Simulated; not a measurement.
**HfO2 (model cell, started as CdI2 type): phonon inputs changed**

Wanted: the effect of changed and faulty phonon settings on HfO2 (model cell, started as CdI2 type).

Calculated with an electronic-structure code; DFT PBEsol, scalar-relativistic, plane waves, PAW.

The structure was built from a prototype and need not be the compound's stable phase.

### 1. Starting point

It takes space group P-3m1 (No. 164, trigonal). Conventional cell: a = 3.219 Å, b = 3.219 Å, c = 5.219 Å, α = 90.00°, β = 90.00°, γ = 120.00°. Nearest to Hf lie 6 O at 2.09 Å. Nearest to O lie 3 Hf at 2.09 Å. Farther neighbours and most contacts between anions are not listed.

### 2. Modes at Γ

The cell comes from relaxations at this level that are not shown. The zone centre comes first: it holds the modes that light can see, as far as symmetry allows. The response to a homogeneous field gives the Born charges and the dielectric tensor, and its change with displacement the Raman tensors.

Contents of input.yaml:

```yaml
crystal:
  lattice:
    - [3.2190735056, 0.0, 0.0]
    - [-1.6095367528, 2.7877994325, 0.0]
    - [0.0, 0.0, 5.2193780117]
  atoms:
    - { symbol: Hf, position: [0.0, 0.0, 0.0] }
    - { symbol: O, position: [0.3333333333, 0.6666666667, 0.184901773] }
    - { symbol: O, position: [0.6666666667, 0.3333333333, 0.815098227] }
kpoints:
  mp_grid: { grid: [9, 9, 4] }
hamiltonian:
  xc: pbesol
scf:
  occupations: { method: fixed }
output:
  eigenvalues: true
phonons:
  method: dfpt
  dielectric: true
  rigid_motions: translations
  raman: true
```

On the command line:

```
> dft run input.yaml --threads 4 --pin off --max-ram 7168MiB --backend cpu --events-out ev --progress --plain --runs-dir out
```

Numbers of over 12 decimals in the logs are rounded to 6 here.

What it wrote:

```text
Engine: dft, aarch64-unknown-linux-gnu
Pseudopotentials: kind: paw
Pseudopotential: Hf, paw, valence charge 26, recommended cutoff 420 eV (normal), Hf.paw
Pseudopotential: O, paw, valence charge 6, recommended cutoff 420 eV (normal), O.paw
Functional definition: PBEsol
  exchange = pbesol_x
  correlation = pbesol_c
Crystal: 3 atoms, lattice volume = 46.839 Å³
Basis set: ecut = 420 eV, 941 PW (Γ), exchange–correlation on 48×48×72 points (8 copies of the dense FFT grid, shifted against one another)
Bands: 23, of which v1, the nominal top of the filled ones, is band 19 counted from 1 (18 counted from 0)
Symmetry: 12 space group operations
k-points: 95 of 324 (irreducible under 2 space group operations, time reversal used)
Non-local potential: Hf, projectors of the file, l = 0: 3, l = 1: 2, l = 2: 2, l = 3: 3
Non-local potential: O, projectors of the file, l = 0: 2, l = 1: 2, l = 2: 1
PAW form: soft (Blöchl's): semilocal exchange-correlation on the pseudo side does not see the compensation charge
PAW frozen core: Hf, regenerated for the run's functional, and the local potential with it (the file was generated under x = pbe(κ = 0.804, μ = 0.219515), c = pbe(β = 0.066725))
PAW frozen core: O, regenerated for the run's functional, and the local potential with it (the file was generated under x = pbe(κ = 0.804, μ = 0.219515), c = pbe(β = 0.066725))
PAW one-centre angular grid: Hf, 590 points (default); XC on 64 Gauss nodes
PAW one-centre angular grid: O, 110 points (default); XC on 64 Gauss nodes
Initial density: superposition of atomic densities (neutral atoms: chi_scale 0, normalization atom), corrected by the library's trained network
Initial wavefunctions: pseudopotential atomic-orbital guess
Functional: x = pbesol(κ = 0.804, μ = 0.123457), c = pbesol(β = 0.046)
SCF iter   1: F=—  HF=-16724.486785 eV  |F-HF|=—  |Δ(HF+E_count)|=         —  Δρ=1.55e-2  dr2=9.85e-2  ethr=1.77e-3  ⟨swp⟩=4.3  Hψ=7481  notcnv=0  defer=178
preconditioner: auto → Resta (q_TF=auto, 2.635 Å⁻¹)  ε∞=4.4  [insulator: Δε(μ)=4.618 eV  Ē_g=17.668 eV  n_scr=22 (ndim 8)  ℏωp=32.6 eV  f_vac=0.290  ε∞_Penn≈4.4]
SCF iter   2: F=—  HF=-16724.463315 eV  |F-HF|=—  |Δ(HF+E_count)|=   2.35e-2  Δρ=3.46e-3  dr2=3.24e-3  ethr=2.59e-4  ⟨swp⟩=2.0  Hψ=4389  notcnv=0  defer=187
SCF iter   3: F=—  HF=-16724.462750 eV  |F-HF|=—  |Δ(HF+E_count)|=   5.65e-4  Δρ=1.11e-3  dr2=5.51e-4  ethr=8.53e-6  ⟨swp⟩=2.0  Hψ=3764  notcnv=0  defer=187
SCF iter   4: F=—  HF=-16724.462854 eV  |F-HF|=—  |Δ(HF+E_count)|=   1.04e-4  Δρ=4.72e-4  dr2=9.86e-5  ethr=1.45e-6  ⟨swp⟩=2.0  Hψ=3560  notcnv=0  defer=187
SCF iter   5: F=—  HF=-16724.462839 eV  |F-HF|=—  |Δ(HF+E_count)|=   1.48e-5  Δρ=1.11e-4  dr2=5.47e-6  ethr=2.59e-7  ⟨swp⟩=2.0  Hψ=3901  notcnv=0  defer=141
SCF iter   6: F=—  HF=-16724.462844 eV  |F-HF|=—  |Δ(HF+E_count)|=   5.25e-6  Δρ=2.37e-5  dr2=3.24e-7  ethr=1.44e-8  ⟨swp⟩=2.0  Hψ=4002  notcnv=0  defer=38
SCF iter   7: F=—  HF=-16724.462842 eV  |F-HF|=—  |Δ(HF+E_count)|=   2.66e-6  Δρ=7.22e-6  dr2=3.61e-8  ethr=8.54e-10  ⟨swp⟩=2.0  Hψ=3444  notcnv=0  defer=17
SCF iter   8: F=—  HF=-16724.462842 eV  |F-HF|=—  |Δ(HF+E_count)|=   4.99e-8  Δρ=2.29e-6  dr2=4.96e-9  ethr=9.51e-11  ⟨swp⟩=2.0  Hψ=3656  notcnv=0  defer=17
SCF iter   9: F=—  HF=-16724.462842 eV  |F-HF|=—  |Δ(HF+E_count)|=   1.12e-8  Δρ=5.93e-7  dr2=1.72e-10  ethr=1.31e-11  ⟨swp⟩=2.0  Hψ=3675  notcnv=0  defer=17
SCF iter  10: F=-16724.462842 eV  HF=-16724.462842 eV  |F-HF|=2.91e-11  |Δ(HF+E_count)|=  4.44e-10  Δρ=1.93e-7  dr2=2.21e-11  ethr=1.00e-12  ⟨swp⟩=9.0  Hψ=12849  notcnv=0
SCF 1 converged in 10 iterations: F = -16724.462842 eV  dr2 = 2.21e-11
  greatest PAW one-centre occupation: 0.999 electrons in one spin orbital (limit 2), on the Hf atom at site 0 (counted from 0), in its partial waves of l = 3
NSCF: frozen V_eff on 4 k-points
DFPT response loops at Γ: preconditioner auto → none (the input reference at scf.mixing.eps_inf says where Resta's filter doesn't serve); β = 0.50; Broyden in place of MSR1
── the response to a field inside a basis, on 10×10×6 k-points: an SCF that follows is theirs, and a resumed run solves both again ──
Bands: 20, of which v1, the nominal top of the filled ones, is band 19 counted from 1 (18 counted from 0)
k-points: 165 of 600 (irreducible under 4 space group operations)
Initial density: handed on by an earlier stage of this run
Initial wavefunctions: pseudopotential atomic-orbital guess (no wavefunctions were taken with the density)
Eigensolver: Dense (165 Hₖ)
SCF iter   1: F=—  HF=-16724.467295 eV  |F-HF|=—  |Δ(HF+E_count)|=         —  Δρ=5.88e-4  dr2=2.46e-5  ethr=1.00e-1
preconditioner: auto → Resta (q_TF=auto, 2.635 Å⁻¹)  ε∞=5.1  [insulator: Δε(μ)=4.749 eV  Ē_g=16.146 eV  n_scr=22 (ndim 8)  ℏωp=32.6 eV  f_vac=0.290  ε∞_Penn≈5.1]
SCF iter   2: F=—  HF=-16724.467294 eV  |F-HF|=—  |Δ(HF+E_count)|=   9.05e-7  Δρ=2.99e-4  dr2=1.39e-5  ethr=6.48e-8
SCF iter   3: F=—  HF=-16724.467295 eV  |F-HF|=—  |Δ(HF+E_count)|=   9.83e-7  Δρ=1.48e-4  dr2=1.58e-6  ethr=3.66e-8
SCF iter   4: F=—  HF=-16724.467295 eV  |F-HF|=—  |Δ(HF+E_count)|=   6.23e-7  Δρ=7.43e-6  dr2=2.23e-8  ethr=4.15e-9
SCF iter   5: F=—  HF=-16724.467295 eV  |F-HF|=—  |Δ(HF+E_count)|=   8.64e-9  Δρ=4.82e-6  dr2=8.12e-9  ethr=5.87e-11
SCF iter   6: F=—  HF=-16724.467295 eV  |F-HF|=—  |Δ(HF+E_count)|=   4.39e-9  Δρ=1.08e-6  dr2=7.74e-10  ethr=2.14e-11
SCF iter   7: F=—  HF=-16724.467295 eV  |F-HF|=—  |Δ(HF+E_count)|=  1.46e-11  Δρ=3.21e-7  dr2=1.37e-10  ethr=2.04e-12
SCF iter   8: F=-16724.467295 eV  HF=-16724.467295 eV  |F-HF|=1.82e-11  |Δ(HF+E_count)|=  5.82e-11  Δρ=1.10e-7  dr2=1.82e-11  ethr=1.00e-12
SCF 1 converged in 8 iterations: F = -16724.467295 eV  dr2 = 1.82e-11
DFPT response loops at Γ: mixed as the last ones told, above
DFPT response loops at Γ: mixed as the last ones told, above
DFPT response loops at Γ: mixed as the last ones told, above
SCF converged after 10 iterations
Free energy (F): -16724.462842 eV
Harris-Foulkes:  -16724.462842 eV  (|F-HF|=2.91e-11)
Internal energy: -16724.462842 eV  (E = F + TS)
E sigma→0 (E₀):  -16724.462842 eV
Fermi energy:    7.933723 eV
--- Per-component energies (eV) ---
  E_band       = -214.531742
  E_kinetic    = 770.544776
  E_local      = -8788.882840  (includes V_loc(G=0)·N_el)
  E_nonlocal   = -1140.485766
  E_hartree    = 4023.494068
  E_xc         = -442.824017
  E_vxc        = -452.146466  (∫ρ·V_xc dr)
  E_paw        = -7111.815752  (= ΣΔE_a)
  E_vpaw       = 1349.445785  (= ΣTr[D̂ρ^β])
  E_aug_tail   = 0.004915  (compensation charges beyond the density's cutoff)
  E_ewald      = -4035.819893
  E_core_change = 1.321667  (= ΣΔE_core)
  E_smearing   = -0.000000  (= −TS)
  E_closure    = 0.000000  (closes the sum)
  Σ components = -16724.462842   (vs F -16724.462842, Δ=0.00e0)
--- Band table (eV; the first three rows and the last of 95) ---
  k-point 0: bands = [... 15 lower, 4.3700, 7.6144, 7.7312, 7.7312, 13.0966, 13.0966, 13.2059, 15.7550]
  k-point 1: bands = [... 15 lower, 4.5515, 7.3014, 7.7230, 7.7230, 13.0844, 13.0844, 13.5833, 15.8298]
  k-point 2: bands = [... 15 lower, 4.7723, 6.9599, 7.7146, 7.7146, 13.0723, 13.0723, 14.0235, 15.9968]
  k-point 94: bands = [... 15 lower, 5.4421, 6.4490, 6.7286, 7.7866, 13.5522, 13.7965, 14.7790, 16.7440]
--- Phonons (Γ-DFPT): 4 representative perturbations + reference, on 95 of 324 k-points (Σ response iterations 16) ---
  k mesh reduced under 2 symmetry operations, with k and −k counted as one. Each operation leaves every solved perturbation unchanged. A smaller set is not considered because the run solves the response to a homogeneous field
  ASR residual: 8.139e-5 → 0.000e0 eV/Å²; symmetrization residual: 1.796e-5 eV/Å²
  ASR residual per site (eV/Å²): 4.36e-5 8.14e-5 8.14e-5
  Γ frequencies (cm⁻¹): 0.00 0.00 0.00 276.20 276.20 458.74 521.49 521.49 548.80
  ε∞ (high-frequency dielectric tensor):
        4.409219     0.000000     0.000000
        0.000000     4.409219    -0.000000
        0.000000    -0.000000     2.298077
  ε⁰ (static dielectric tensor: ions relaxed, cell fixed):
       23.482043     0.000000     0.000000
        0.000000    23.482043    -0.000000
        0.000000    -0.000000     3.086175
  ε⁰ − ε∞ (ionic part):
       19.072824     0.000000     0.000000
        0.000000    19.072824    -0.000000
        0.000000    -0.000000     0.788098
  softest optical mode at Γ: 276.20 cm⁻¹; the repairs (sum rule, projections) moved no ω² at Γ by more than (2.03 cm⁻¹)²
  Born effective charges Z* (e; rows j = field, columns β = displacement):
    site 0:
         6.13019    0.00000    0.00000
         0.00000    6.13019    0.00000
         0.00000    0.00000    2.06969
    site 1:
        -3.06509    0.00000    0.00000
         0.00000   -3.06509   -0.00000
         0.00000   -0.00000   -1.03484
    site 2:
        -3.06509    0.00000   -0.00000
         0.00000   -3.06509   -0.00000
         0.00000   -0.00000   -1.03484
  Z* charge neutrality: 8.997e-5 e pre-enforcement
  k-mesh period / interband length: 29.0 Å / 1.38 Å = 20.99 at k = (0.0000, 0.0000, 0.0000), direct gap 5.365 eV — 14 or more, which is no proof of convergence
  Raman tensors (in the event stream and the table raman_tensors.tsv): an entry may err by 9.2e-3 Å², one of the second-order susceptibility by 7.5e-21 pm/V (basis, points and sum rule); their sum over the sites missed zero by 4.441e-16 Å² ahead of its enforcement
  optical modes at Γ without the LO–TO term, one row a degenerate level:
      ω (cm⁻¹)  modes    IR ((D/Å)²/amu)  static Raman (Å⁴/amu)  depolarisation
        276.20      2            63.9045                 0.0000               —
        458.74      1             3.6422                 0.0000               —
        521.49      2             0.0000                47.0457           0.750
        548.80      1             0.0000                28.5721           0.001
  optical modes at Γ + LO–TO along q̂ = [1.0000, 0.0000, 0.0000]:
      ω (cm⁻¹)  modes    IR ((D/Å)²/amu)  static Raman (Å⁴/amu)  depolarisation
        276.20      1            31.9523                 0.0000               —
        458.74      1             3.6422                 0.0000               —
        521.49      2             0.0000                47.0457           0.750
        548.80      1             0.0000                28.5721           0.001
        637.39      1            31.9523                 0.0000               —
  optical modes at Γ + LO–TO along q̂ = [0.0000, 1.0000, 0.0000]:
      ω (cm⁻¹)  modes    IR ((D/Å)²/amu)  static Raman (Å⁴/amu)  depolarisation
        276.20      1            31.9523                 0.0000               —
        458.74      1             3.6422                 0.0000               —
        521.49      2             0.0000                47.0457           0.750
        548.80      1             0.0000                28.5721           0.001
        637.39      1            31.9523                 0.0000               —
  optical modes at Γ + LO–TO along q̂ = [0.0000, 0.0000, 1.0000]:
      ω (cm⁻¹)  modes    IR ((D/Å)²/amu)  static Raman (Å⁴/amu)  depolarisation
        276.20      2            63.9045                 0.0000               —
        521.49      2             0.0000                47.0457           0.750
        531.61      1             3.6422                 0.0000               —
        548.80      1             0.0000                28.5721           0.001
```

Wall time 5.2 min (4 threads of Arm Neoverse V1, shared host); peak memory 2 GiB.

A gap read on the k-mesh alone can miss the band edges.

Numbers from this step:

```yaml
gap_on_the_k_mesh: 4.791 eV
volume_per_atom: 15.61 Å³
sum_rule_residual_before_enforcement: 8.14e-5 eV/Å²
miss_of_the_charge_sum_rule: 9.00e-5 e
point_group: -3m
highest_optical_mode_at_the_zone_centre_no_lo_to_term: 548.8 cm⁻¹
lowest_optical_zone_centre_mode: 276.2 cm⁻¹
mean_high_frequency_dielectric_constant: 3.706
largest_born_charge_third_of_the_trace: 4.777 e
mean_static_dielectric_constant: 16.68
top_of_the_zone_centre_spectrum_with_the_field: 637.4 cm⁻¹
```

Without the LO-TO term. Patterns of degenerate modes are one choice out of their space. The modes at Γ (shares of kinetic energy by element, %):

```
mode  frequency (cm⁻¹)  symmetry  Hf %  O %
   1               0.0  acoustic    85   15
   2               0.0  acoustic    85   15
   3               0.0  acoustic    85   15
   4             276.2        Eu    15   85
   5             276.2        Eu    15   85
   6             458.7       A2u    15   85
   7             521.5        Eg     0  100
   8             521.5        Eg     0  100
   9             548.8       A1g     0  100
```

Displacements in mode 4 (276.2 cm⁻¹), the largest set to 1:
```
Hf1 -0.18  0.00  0.00
O2   1.00  0.00  0.00
O3   1.00  0.00  0.00
```

Displacements in mode 6 (458.7 cm⁻¹), the largest set to 1:
```
Hf1  0.00  0.00 -0.18
O2   0.00  0.00  1.00
O3   0.00  0.00  1.00
```

Before it was imposed, the acoustic sum rule was missed by 8.1e-5 eV/Å² and the charge sum rule by 9.0e-5 e. Small misses are needed for a sound result but don't prove that mesh and cutoff are converged. The lowest optical mode is real, 276 cm⁻¹.

### 3. Response at finite wavevector

Stability and thermal properties need the whole zone. Linear response on a 3×3×2 q mesh gives force constants as far as a supercell of that size would, and the tensors from the zone-centre run are typed in so that the long-range dipole term is interpolated apart.

input.yaml, the sections that differ from step 2:

```yaml
phonons:
  method: dfpt
  qmesh: [3, 3, 2]
  temperatures: { t_max: 1000, t_step: 50 }
  qpath:
    path:
      - [[0.0, 0.0, 0.0], [0.5, 0.0, 0.0], [0.33333333, 0.33333333, 0.0], [0.0, 0.0, 0.0], [0.0, 0.0, 0.5], [0.5, 0.0, 0.5], [0.33333333, 0.33333333, 0.5], [0.0, 0.0, 0.5]]
      - [[0.5, 0.0, 0.5], [0.5, 0.0, 0.0]]
      - [[0.33333333, 0.33333333, 0.5], [0.33333333, 0.33333333, 0.0]]
    npoints: 10
  non_analytic_term:
    high_frequency_dielectric_tensor: [[4.4092, 0.0, 0.0], [0.0, 4.4092, 0.0], [0.0, 0.0, 2.2981]]
    born_effective_charges:
      - { species: Hf, tensor: [[6.1302, 0.0, 0.0], [0.0, 6.1302, 0.0], [0.0, 0.0, 2.0697]] }
      - { species: O, tensor: [[-3.0651, 0.0, 0.0], [0.0, -3.0651, 0.0], [0.0, 0.0, -1.0348]] }
      - { species: O, tensor: [[-3.0651, 0.0, 0.0], [0.0, -3.0651, 0.0], [0.0, 0.0, -1.0348]] }
    source: "zone-centre run at this cell"
# crystal, kpoints, hamiltonian, scf, output: as in step 2
```

What it wrote:

```text
Warning: phonons: the dynamical matrix that this run interpolates holds no multipole term above the dipole-dipole one, and a site of this crystal is no centre of inversion, so its interpolated transverse optical and acoustic branches and sound speeds can stay off near Gamma, and the density of states and the thermodynamics with them. What a run solves at a wave vector of phonons.qpoints, Gamma apart, where the deck admits one, is free of this, and under fd what a larger phonons.supercell samples
[...]
Crystal: 3 atoms, lattice volume = 46.839 Å³
Basis set: ecut = 420 eV, 941 PW (Γ), exchange–correlation on 48×48×72 points (8 copies of the dense FFT grid, shifted against one another)
Bands: 23, of which v1, the nominal top of the filled ones, is band 19 counted from 1 (18 counted from 0)
Symmetry: 12 space group operations
k-points: 43 of 324
[...]
SCF iter   1: F=—  HF=-16724.486768 eV  |F-HF|=—  |Δ(HF+E_count)|=         —  Δρ=1.55e-2  dr2=9.85e-2  ethr=1.77e-3  ⟨swp⟩=4.3  Hψ=3404  notcnv=0  defer=77
[...]
SCF iter  11: F=-16724.462842 eV  HF=-16724.462842 eV  |F-HF|=3.64e-12  |Δ(HF+E_count)|=  4.73e-11  Δρ=3.63e-8  dr2=6.13e-13  ethr=1.00e-12  ⟨swp⟩=8.6  Hψ=5723  notcnv=0
SCF 1 converged in 11 iterations: F = -16724.462842 eV  dr2 = 6.13e-13
[...]
NSCF: frozen V_eff on 43 k-points
[...]
DFPT response loops at q = (0, 0, 0) (fractional): preconditioner auto → none (the input reference at scf.mixing.eps_inf says where Resta's filter doesn't serve); β = 0.50; Broyden in place of MSR1
[...]
SCF converged after 11 iterations
Free energy (F): -16724.462842 eV
[...]
Internal energy: -16724.462842 eV  (E = F + TS)
E sigma→0 (E₀):  -16724.462842 eV
Fermi energy:    7.933724 eV
[...]
--- Band table (eV; the first three rows and the last of 43) ---
  k-point 0: bands = [... 15 lower, 4.3700, 7.6144, 7.7312, 7.7312, 13.0966, 13.0966, 13.2059, 15.7550]
  k-point 1: bands = [... 15 lower, 4.5515, 7.3014, 7.7230, 7.7230, 13.0844, 13.0844, 13.5833, 15.8298]
  k-point 2: bands = [... 15 lower, 4.7723, 6.9599, 7.7146, 7.7146, 13.0723, 13.0723, 14.0235, 15.9969]
  k-point 42: bands = [... 15 lower, 4.9939, 6.8266, 6.8266, 7.2080, 13.2152, 14.4374, 14.4374, 18.3182]
--- Phonons (Γ-DFPT): 4 representative perturbations + reference (Σ response iterations 15) ---
  ASR residual: 1.144e-5 → 0.000e0 eV/Å²; symmetrization residual: 6.218e-7 eV/Å²
  ASR residual per site (eV/Å²): 1.14e-5 1.13e-5 1.13e-5
  Γ frequencies (cm⁻¹): 0.00 0.00 0.00 276.20 276.20 458.74 521.49 521.49 548.80
--- Phonons (arbitrary-q DFPT): 6 irreducible q on the 3×3×2 mesh ---
  q = [0.0000, 0.0000, 0.0000] (star 1, of the zone-centre solve; hermiticity 5.92e-8, symmetrization 2.08e-12): -0.00 -0.00 -0.00 276.20 276.20 458.74 521.49 521.49 548.80
  q = [0.0000, 0.0000, -0.5000] (star 1, 4 solved perturbations in 276 linear systems a pass and spin channel, the states on 95 of 324 k-point pairs; hermiticity 1.28e-5, symmetrization 2.32e-6): 2.50 2.50 11.54 277.06 277.06 521.25 521.25 531.96 548.42
  q = [0.0000, 0.3333, 0.0000] (star 6, 6 solved perturbations on 180 of 324 k-point pairs; hermiticity 3.22e-8, symmetrization 1.65e-12): 45.05 107.18 205.32 373.85 375.34 477.71 481.35 511.30 641.24
[...]
sum rule: each row above includes the acoustic sum rule's correction from the zone centre's row sums; it moved no ω² by more than (0.44 cm⁻¹)²
  mesh force constants: q→R imaginary residual 0.00e0; ASR residual 1.144e-5 → 0.000e0 eV/Å²; symmetrization residual 1.066e-14 eV/Å²
  interpolated dispersion: 94 rows × 9 modes
  density of states and harmonic sums: on the 24×24×12 q-mesh, interpolated from the force constants of a 3×3×2 supercell (with the dipole–dipole term of supplied tensors)
  largest difference from the sums on the solved wave vectors: F 5.65e-3 eV, S 2.03e-5 and C_V 1.40e-5 eV/K
  zero-point energy: 0.198405 eV/cell   skipped modes (ω ≤ 0): 3   left out of the sums: 4.82e-5 of the cell's modes: C_V's classical limit lies that fraction below 3 k_B per atom; for a crystal, a wire or a layer, F and S can be off by more, and a phonons.interpolated_qmesh denser along its periods is the remedy for the sampling
```

Elapsed: 1.8 min, on 4 threads; peak memory 0.8 GiB.

This step gave:

* sum-rule residual before enforcement: 1.14e-5 eV/Å²
* lowest frequency on the path: 0 cm⁻¹
* highest frequency on the path or at a solved wavevector: 647.4 cm⁻¹
* mean frequency: 355.6 cm⁻¹
* Debye temperature (second moment): 747 K
* logarithmic mean frequency: 275.4 cm⁻¹
* lowest mode on the q mesh (acoustic modes at Γ apart): 2.5 cm⁻¹
* zero-point energy per atom: 66.14 meV
* heat capacity at 300 K: 19.02 J/(mol atoms K)
* vibrational entropy at 300 K: 21.37 J/(mol atoms K)
* edges of the widest gap between branches, on path and mesh: 223.7, 276.2 cm⁻¹

Frequencies (cm⁻¹) solved at each irreducible wavevector; negative means imaginary. Frequencies by wavevector, by row:

| q in reciprocal lattice units | star | mode 1 | mode 2 | mode 3 | mode 4 | mode 5 | mode 6 | mode 7 | mode 8 | mode 9 |
| --- | --- | --- | --- | --- | --- | --- | --- | --- | --- | --- |
| 0 0 0 | 1 | 0 | 0 | 0 | 276.2 | 276.2 | 458.7 | 521.5 | 521.5 | 548.8 |
| 0 0 -0.5 | 1 | 2.5 | 2.5 | 11.5 | 277.1 | 277.1 | 521.2 | 521.2 | 532 | 548.4 |
| 0 0.3333 0 | 6 | 45 | 107.2 | 205.3 | 373.9 | 375.3 | 477.7 | 481.4 | 511.3 | 641.2 |
| 0 0.3333 -0.5 | 6 | 54.8 | 107 | 205.7 | 374.1 | 378.4 | 463.2 | 477.8 | 519.5 | 632 |
| 0.3333 0.3333 0 | 2 | 44.6 | 207 | 207 | 346.3 | 412.4 | 412.4 | 503.7 | 503.7 | 631.1 |
| 0.3333 0.3333 -0.5 | 2 | 58.8 | 206.7 | 206.7 | 352.2 | 403.1 | 403.1 | 509.1 | 509.1 | 628.9 |

Symmetry leaves 6 wavevectors to solve. The lowest mode among them, the acoustic zeros apart, lies at q = (0, 0, -0.5) and is real, 2.5 cm⁻¹.

(Part 1 of 2 ends here.)

[Logs are printed without paths, hosts, clocks, repeated set-up lines and the standing remarks that a program may print on its own settings, such as how far it seeks lower states.]

[Hosts, paths, dates, database ids (printed as entryN), source tags and the programs' standing remarks are cut or masked in the printed files.]
